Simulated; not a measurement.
# Levels of theory for the phonons of LuTlTeSe (built on the sites of a database entry of LuTlSe2), part 4 of 4

Aim: how much do the phonons of LuTlTeSe (built on the sites of a database entry of LuTlSe2) hang on the functional and the potentials, and what does each cost?

DFT PBEsol, scalar-relativistic, plane waves, PAW (the session's first sound run).

So far, highest optical mode at the zone centre (no LO-TO term) (cm⁻¹): step 5 (phonons at this level, cutoff 420 eV, k-mesh 6×6×6, PBEsol, PAW) 151; step 7 (phonons at this level, cutoff 420 eV, k-mesh 6×6×6 (run 2), LDA, PAW) 154; step 9 (phonons at this level, cutoff 420 eV, k-mesh 6×6×6 (run 3), PBE, PAW) 145; step 11 (phonons at this level, cutoff 420 eV, k-mesh 6×6×6 (run 4), RPBE, PAW) 141; step 13 (phonons at this level, cutoff 500 eV, k-mesh 6×6×6, r2SCAN+rVV10, PAW) 155.

The structure was built from a prototype and need not be the compound's stable phase.

In doubt: the program warns that the response may not be converged on this k-mesh (steps 5, 7, 9, 11, 15), which bears on the force constants and all frequencies.

## 15. Phonons at this level, cutoff 420 eV, k-mesh 6×6×6 (run 5)

Level of this step: DFT revPBE, scalar-relativistic, plane waves, PAW.

Phonons at this level's own cell.

Input file input.yaml:

```yaml
crystal:
  lattice:
    - [2.1499846627, 1.2412925027, 8.1344700581]
    - [-2.1499846627, 1.2412925027, 8.1344700581]
    - [0.0, -2.4825901685, 8.1344692702]
  atoms:
    - { symbol: Lu, position: [-0.005461154, -0.005461154, -0.005461154] }
    - { symbol: Tl, position: [0.5006943263, 0.5006943263, 0.5006943263] }
    - { symbol: Te, position: [0.7358946442, 0.7358946442, 0.7358946442] }
    - { symbol: Se, position: [0.2688721835, 0.2688721835, 0.2688721835] }
kpoints:
  mp_grid: { grid: [6, 6, 6] }
hamiltonian:
  xc: revpbe
scf:
  occupations: { method: fixed }
output:
  eigenvalues: true
phonons:
  method: dfpt
  dielectric: true
  rigid_motions: translations
```

The run is started by

```
$ dft run input.yaml --threads 8 --pin off --max-ram 14336MiB --backend cpu --events-out ev --progress --plain --runs-dir out
```

Numbers of over 12 decimals in the logs are rounded to 6 here.

Log:

```text
[...]
Crystal: 4 atoms, lattice volume = 130.254 Å³
Basis set: ecut = 420 eV, 2541 PW (Γ), exchange–correlation on 120×120×120 points (8 copies of the dense FFT grid, shifted against one another)
Bands: 42, of which v1, the nominal top of the filled ones, is band 35 counted from 1 (34 counted from 0)
Symmetry: 6 space group operations
k-points: 68 of 216 (irreducible under 2 space group operations, time reversal used)
[...]
optical modes at Γ + LO–TO along q̂ = [1.0000, 0.0000, 0.0000]:
      ω (cm⁻¹)  modes    IR ((D/Å)²/amu)
[...]
optical modes at Γ + LO–TO along q̂ = [0.0000, 1.0000, 0.0000]:
      ω (cm⁻¹)  modes    IR ((D/Å)²/amu)
[...]
optical modes at Γ + LO–TO along q̂ = [0.0000, 0.0000, 1.0000]:
      ω (cm⁻¹)  modes    IR ((D/Å)²/amu)
[...]
89.12      2             5.6684
        114.06      2             8.3827
        129.94      1             0.0550
        164.69      1             4.6184
[key lines of the parts left out:]
SCF converged after 13 iterations
Free energy (F): -38660.311843 eV
Fermi energy:    8.812475 eV
```

Wall time 3 min (8 threads of Arm Neoverse V2, shared host); peak memory 2.3 GiB; 22 min of CPU time.

Without the LO-TO term. Patterns of degenerate modes are one choice out of their space. Modes at Γ, with each element's share of the kinetic energy:

| mode | frequency (cm⁻¹) | symmetry | Lu % | Tl % | Te % | Se % |
| --- | --- | --- | --- | --- | --- | --- |
| 1 | 0.0 | acoustic | 30 | 35 | 22 | 13 |
| 2 | 0.0 | acoustic | 30 | 35 | 22 | 13 |
| 3 | 0.0 | acoustic | 30 | 35 | 22 | 13 |
| 4 | 34.3 | E | 20 | 65 | 8 | 7 |
| 5 | 34.3 | E | 20 | 65 | 8 | 7 |
| 6 | 48.2 | A1 | 6 | 63 | 15 | 16 |
| 7 | 89.1 | E | 30 | 0 | 68 | 2 |
| 8 | 89.1 | E | 30 | 0 | 68 | 2 |
| 9 | 114.1 | E | 20 | 0 | 2 | 77 |
| 10 | 114.1 | E | 20 | 0 | 2 | 77 |
| 11 | 129.0 | A1 | 16 | 0 | 62 | 21 |
| 12 | 141.9 | A1 | 48 | 2 | 0 | 49 |

Displacements in mode 5 (34.3 cm⁻¹), the largest set to 1:
```
Lu1 -0.60 -0.01  0.00
Tl2  1.00  0.02  0.00
Te3 -0.44 -0.01  0.00
Se4 -0.54 -0.01  0.00
```

Displacements in mode 12 (141.9 cm⁻¹), the largest set to 1:
```
Lu1  0.00  0.00 -0.66
Tl2  0.00  0.00  0.14
Te3  0.00  0.00  0.06
Se4  0.00  0.00  1.00
```

The highest optical mode at the zone centre (no LO-TO term) is 141.9 cm⁻¹, -8.9 cm⁻¹ against the base run, at a volume +11.0 % from the base. Acoustic zeros apart, the lowest mode solved is real, 34.3 cm⁻¹.

The log warns of the k mesh: “the force constants stand on the 6×6×6 k-mesh, whose period is 10.51 times the interband length at k = (-0.5000, -0.5000, -0.5000), direct gap 1.824 eV, under 14: take them and everything formed from them as unconverged”.

## 16. Relaxation at the next level, cutoff 500 eV, k-mesh 4×4×4

This rung adds a quarter of exact exchange to r2SCAN. The cell is relaxed at this level first, starting from the base cell; the level goes from PBEsol, PAW to r2SCAN0, PAW, with a 4×4×4 k mesh and a cutoff of 500 eV.

This step: DFT r2SCAN0, scalar-relativistic, plane waves, PAW.

Input file input.yaml:

```yaml
crystal:
  lattice:
    - [2.0805080054, 1.2011802006, 7.8288302601]
    - [-2.0805080054, 1.2011802006, 7.8288302601]
    - [0.0, -2.4023653703, 7.8288294977]
  atoms:
    - { symbol: Lu, position: [-0.0058030306, -0.0058030306, -0.0058030306] }
    - { symbol: Tl, position: [0.5023751056, 0.5023751056, 0.5023751056] }
    - { symbol: Te, position: [0.7376584165, 0.7376584165, 0.7376584165] }
    - { symbol: Se, position: [0.2657695085, 0.2657695085, 0.2657695085] }
kpoints:
  mp_grid: { grid: [4, 4, 4] }
hamiltonian:
  xc: r2scan0
scf:
  occupations: { method: fixed }
output:
  forces: true
  stress: true
  eigenvalues: true
relax:
  adjacent_minimum: "off"
  f_tol: 0.001
  max_steps: 60
  cell: { stress_tol: 0.01 }
```

Log:

```text
[...]
davidson cushion auto → on  (no smearing: the cushion is to keep the highest requested band from converging to the state above it; pin scf.eigensolver.cushion to override)
Crystal: 4 atoms, lattice volume = 117.389 Å³
Basis set: ecut = 500 eV, 2993 PW (Γ), FFT grids on a1−a3, a2−a3, a3, exchange–correlation on 128×128×240 points (64 copies of the dense FFT grid, shifted against one another)
[...]
--- Relaxed structure (8 steps of the walk, 7 accepted, 1 SCFs on fresh bases) ---
[...]
cell:  # Å, volume = 123.9993 Å³
    - [2.120473, 1.224254, 7.960920]
    - [-2.120473, 1.224254, 7.960920]
    - [1.0453652006788165e-17, -2.448512, 7.960920]
  atoms:
    - { symbol: Lu, position: [-0.00548798, -0.00548798, -0.00548798] }
    - { symbol: Tl, position: [0.501465, 0.501465, 0.501465] }
    - { symbol: Te, position: [0.736329, 0.736329, 0.736329] }
    - { symbol: Se, position: [0.267694, 0.267694, 0.267694] }
[key lines of the parts left out:]
Free energy (F): -38672.872375 eV
Fermi energy:    8.807796 eV
P = ⅓ Tr σ = 0.0069 GPa (0.069 kbar)
```

It took 6.1 min on 8 threads; peak memory 4.5 GiB; 44 min of CPU time.

The volume is 31.00 Å³/atom, +5.6 % against the base level.

## 17. Phonons at this level, cutoff 500 eV, k-mesh 4×4×4

Phonons at this level's own cell. They come from finite displacements.

Input file input.yaml:

```yaml
crystal:
  lattice:
    - [2.1204725312, 1.2242537024, 7.9609204898]
    - [-2.1204725312, 1.2242537024, 7.9609204898]
    - [0.0, -2.4485124577, 7.9609197127]
  atoms:
    - { symbol: Lu, position: [-0.005487978, -0.005487978, -0.005487978] }
    - { symbol: Tl, position: [0.5014647836, 0.5014647836, 0.5014647836] }
    - { symbol: Te, position: [0.7363293608, 0.7363293608, 0.7363293608] }
    - { symbol: Se, position: [0.2676938336, 0.2676938336, 0.2676938336] }
kpoints:
  mp_grid: { grid: [4, 4, 4] }
hamiltonian:
  xc: r2scan0
scf:
  occupations: { method: fixed }
output:
  eigenvalues: true
phonons:
  method: fd
  supercell: [1, 1, 1]
```

Log:

```text
[...]
Crystal: 4 atoms, lattice volume = 123.999 Å³
Basis set: ecut = 500 eV, 3173 PW (Γ), exchange–correlation on 384×384×384 points (216 copies of the dense FFT grid, shifted against one another)
Bands: 42, of which v1, the nominal top of the filled ones, is band 35 counted from 1 (34 counted from 0)
Symmetry: 6 space group operations
k-points: 13 of 64 (time reversal used)
[...]
k-point 2: bands = [... 31 lower, 5.1315, 5.6060, 6.7962, 7.3047, 11.3307, 11.7792, 12.4175, 13.2448, ... 3 higher]
  k-point 12: bands = [... 31 lower, 5.6586, 7.9378, 7.9378, 8.8078, 12.1021, 12.4341, 12.4341, 13.0004, ... 3 higher]
[...]
ASR residual: 1.552e-3 → 0.000e0 eV/Å²; symmetrization residual: 3.276e-4 eV/Å²
  largest component of a force at the reference: 5.3e-4 eV/Å
  ASR residual per site (eV/Å²): 1.55e-3 1.80e-4 2.89e-4 5.35e-4
[...]
[key lines of the parts left out:]
Free energy (F): -38672.872375 eV
Fermi energy:    8.807796 eV
```

Wall time 11 min (8 threads); peak memory 7.6 GiB; 78 min of CPU time.

The highest optical mode at the zone centre (no LO-TO term) is 154.6 cm⁻¹, +3.9 cm⁻¹ against the base run, at a volume +5.6 % from the base. Acoustic zeros apart, the lowest mode solved is real, 39.6 cm⁻¹.

## 18. The series together

Times are for 8 threads of Arm Neoverse V2, shared host. The series side by side:

| no. | level | highest optical mode at the zone centre (no LO-TO term) (cm⁻¹) | volume per atom (Å³) | lowest optical zone-centre mode (cm⁻¹) | time | memory (GiB) |
| --- | --- | --- | --- | --- | --- | --- |
| 1 | PBEsol, PAW | 150.7 | 29.35 | 43.66 | 3.2 min | 2.4 |
| 2 | LDA, PAW | 153.9 | 28.21 | 46.48 | 3.1 min | 2.3 |
| 3 | PBE, PAW | 144.6 | 31.36 | 38 | 3 min | 2.2 |
| 4 | RPBE, PAW | 141.0 | 33.04 | 33.01 | 3.1 min | 2.3 |
| 5 | r2SCAN+rVV10, PAW | 154.6 | 30.12 | 43.1 | 4.1 min | 3.8 |
| 6 | revPBE, PAW | 141.9 | 32.56 | 34.32 | 3 min | 2.3 |
| 7 | r2SCAN0, PAW | 154.6 | 31.00 | 39.63 | 11 min | 7.6 |

## 19. The ladder

All rungs together, with their cost.

Cost is the CPU time of the rung's last relaxation and its phonon run, which differ in method or in what they compute, so the costs are not like for like. Ladder, by row:

| level | volume (Å³/atom) | gap on mesh (eV) | highest optical mode at Γ (cm⁻¹) | lowest solved mode, acoustic zeros apart (cm⁻¹) | highest frequency (cm⁻¹) | zero-point energy (eV/cell) | mean ε∞ | core-minutes |
| --- | --- | --- | --- | --- | --- | --- | --- | --- |
| PBEsol, PAW | 29.35 | 0.61 | 150.7 | 43.7 | – | – | 10.03 | 25.2 |
| LDA, PAW | 28.21 | 0.419 | 153.9 | 46.5 | – | – | 10.59 | 25.8 |
| PBE, PAW | 31.36 | 0.935 | 144.6 | 38 | – | – | 9.145 | 25.6 |
| RPBE, PAW | 33.05 | 1.161 | 141 | 33 | – | – | 8.457 | 26.5 |
| r2SCAN+rVV10, PAW | 30.12 | 1.038 | 154.6 | 43.1 | – | – | – | 41.7 |
| revPBE, PAW | 32.56 | 1.105 | 141.9 | 34.3 | – | – | 8.637 | 26.9 |
| r2SCAN0, PAW | 31 | 2.186 | 154.6 | 39.6 | – | – | – | 121.8 |

## 20. What came out

```
highest optical mode at the zone centre (no LO-TO term), PBEsol, PAW       : 151 cm⁻¹
highest optical mode at the zone centre (no LO-TO term), LDA, PAW          : 154 cm⁻¹
highest optical mode at the zone centre (no LO-TO term), PBE, PAW          : 145 cm⁻¹
highest optical mode at the zone centre (no LO-TO term), RPBE, PAW         : 141 cm⁻¹
highest optical mode at the zone centre (no LO-TO term), r2SCAN+rVV10, PAW : 155 cm⁻¹
highest optical mode at the zone centre (no LO-TO term), revPBE, PAW       : 142 cm⁻¹
highest optical mode at the zone centre (no LO-TO term), r2SCAN0, PAW      : 155 cm⁻¹
```

Across the rungs the highest optical mode at the zone centre (no LO-TO term) spans 141 cm⁻¹ (RPBE, PAW) to 155 cm⁻¹ (r2SCAN0, PAW), a spread of 9.1 % of the base value, while the cell spans 28.21 (LDA, PAW) to 33.04 Å³/atom (RPBE, PAW). The phonon runs cost from 22 min (PBE, PAW) to 78 min (r2SCAN0, PAW) of CPU time. The rungs differ in method, mesh or in what they compute (field response, Raman tensors), so these times are not like for like. The lowest optical mode at Γ spans 33 cm⁻¹ (RPBE, PAW) to 46 cm⁻¹ (LDA, PAW). Each level has its own relaxed cell, and hybrids run on coarser k meshes. With the field response the log warns that the k mesh is coarse for the force constants too, so the frequencies may not be converged. Spin-orbit coupling is left out, which can matter for the heavy elements here. The starting cell was built on a prototype and not taken from a measurement, so the phase need not exist. These are harmonic frequencies at zero temperature: anharmonic shifts, linewidths and thermal expansion are left out.

[Logs are printed without paths, hosts, clocks, repeated set-up lines and the standing remarks that a program may print on its own settings, such as how far it seeks lower states.]

[Hosts, paths, dates, database ids (printed as entryN), source tags and the programs' standing remarks are cut or masked in the printed files.]
